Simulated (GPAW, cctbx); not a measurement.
## By hand: from a DFT structure factor to an extinction distance in MgS

MgS, Fm-3m (no. 225), a = 5.2270 Å, b = 5.2270 Å, c = 5.2270 Å, α = 90.00°, β = 90.00°, γ = 90.00°.

| atom | mult. | x | y | z |
| --- | --- | --- | --- | --- |
| S1 | 4 | 1/2 | 0 | 0 |
| Mg1 | 4 | 0 | 0 | 0 |

The structure was built from the rock-salt structure type, with a starting volume within about 10 % of a database entry's, and then relaxed; it need not be the stable form.

A DFT run (GPAW, PBE, 450 eV, 6×6×6 k-points, Fermi–Dirac width 0.05 eV) gives the static X-ray structure factor of 111 as 12.532 e for the conventional cell; superposed free atoms give 11.431 e. **Problem.** Find the Fourier component V of the crystal potential and the two-beam extinction distance at 80 kV in both cases, then the holographic phase shift per nanometre.

### 1. Geometry

The cell volume is Ω = 142.81 Å³ and d(111) = 3.0178 Å, so g = 1/d = 0.3314 Å⁻¹.

### 2. The nuclei

Electrons feel nuclei as well as electrons, so the nuclear charges are summed with the same phases.

Phase sums Σ exp(2πi h·x), turned so that the total is real and positive: S +4.000, Mg -4.000. Then F_Z = 16 × (+4.000) + 12 × (-4.000) = 16.00 e. The electron term has the same sign for this reflection.

### 3. Mott–Bethe

Poisson's equation, term by term, gives V = (e/4πε₀)(F_Z − F)/(πΩg²), with e/4πε₀ = 14.3996 V Å.

The prefactor is 14.3996 × 3.0178²/(π × 142.81) = 0.29229 V per electron. Free atoms: (16.00 − 11.431) × 0.29229 = 1.335 V. Crystal: (16.00 − 12.532) × 0.29229 = 1.014 V. F changes by +9.63 % and V by -24.1 %: the same 1.10 e is measured against F_Z − F = 4.6 e in place of F = 11.4 e.

### 4. Extinction distance

In the two-beam case ξ = 1/(λU) with U = 2γm₀eV/h², that is ξ = 150.41 V Å²/(γλV).

At 80 kV, λ = 0.04176 Å and γ = 1.1566. Free atoms: ξ = 2332 Å. Crystal: ξ = 3072 Å. The thickness fringes go as sin²(πt/ξ), so the two patterns slip by a quarter of a period when t|1/ξ₁ − 1/ξ₀| = 1/4, at t ≈ 242 nm. Thermal motion, absorption and many-beam coupling, left out here, change a real pattern.

### 5. Phase shift

A slab run (normal [001], unrelaxed) gives a mean inner potential of 11.36 V; free atoms give 13.63 V. The phase shift is φ = C_E V₀ t, with C_E = (2π/λE)(E + m₀c²)/(E + 2m₀c²).

C_E = 10.087 × 10⁻³ rad/(V nm). The shift is 0.1146 rad/nm in the crystal and 0.1375 rad/nm for free atoms. A sample 50 nm thick gives φ = 5.73 rad; read with the free-atom value it would seem 41.7 nm thick.

### 6. Answer

V(111) is 1.01 V against 1.34 V, and ξ is 3072 against 2332 Å. The phase shift is 0.115 rad/nm, and free atoms would misjudge a thickness by -17 %. Limits: static atoms, two beams.

Wall times in the study that this comes from, which may hold more runs than are used here (MgS), on shared hosts:

| program | run | level | atoms | k-mesh | cutoff | hardware | wall time |
| --- | --- | --- | --- | --- | --- | --- | --- |
| GPAW | relaxation | PBE | 2 | 5×5×5 | 570 eV | 4 MPI ranks of Intel Xeon Platinum 8488C (Sapphire Rapids) | 6.4 s |
| GPAW | SCF and density | PBE | 2 | 6×6×6 | 450 eV | 4 MPI ranks of Intel Xeon Platinum 8488C (Sapphire Rapids) | 4.7 s |
| cctbx | structure factors | – | – | – | – | 1 thread of Intel Xeon Platinum 8488C (Sapphire Rapids) | 0.23 s |
| GPAW | slab of the crystal | PBE | – | 4×4×1 | 450 eV | 4 MPI ranks of Intel Xeon Platinum 8488C (Sapphire Rapids) | 49 s |

Each time is that of one step. Some steps read the files of earlier runs, which need not all be listed here.
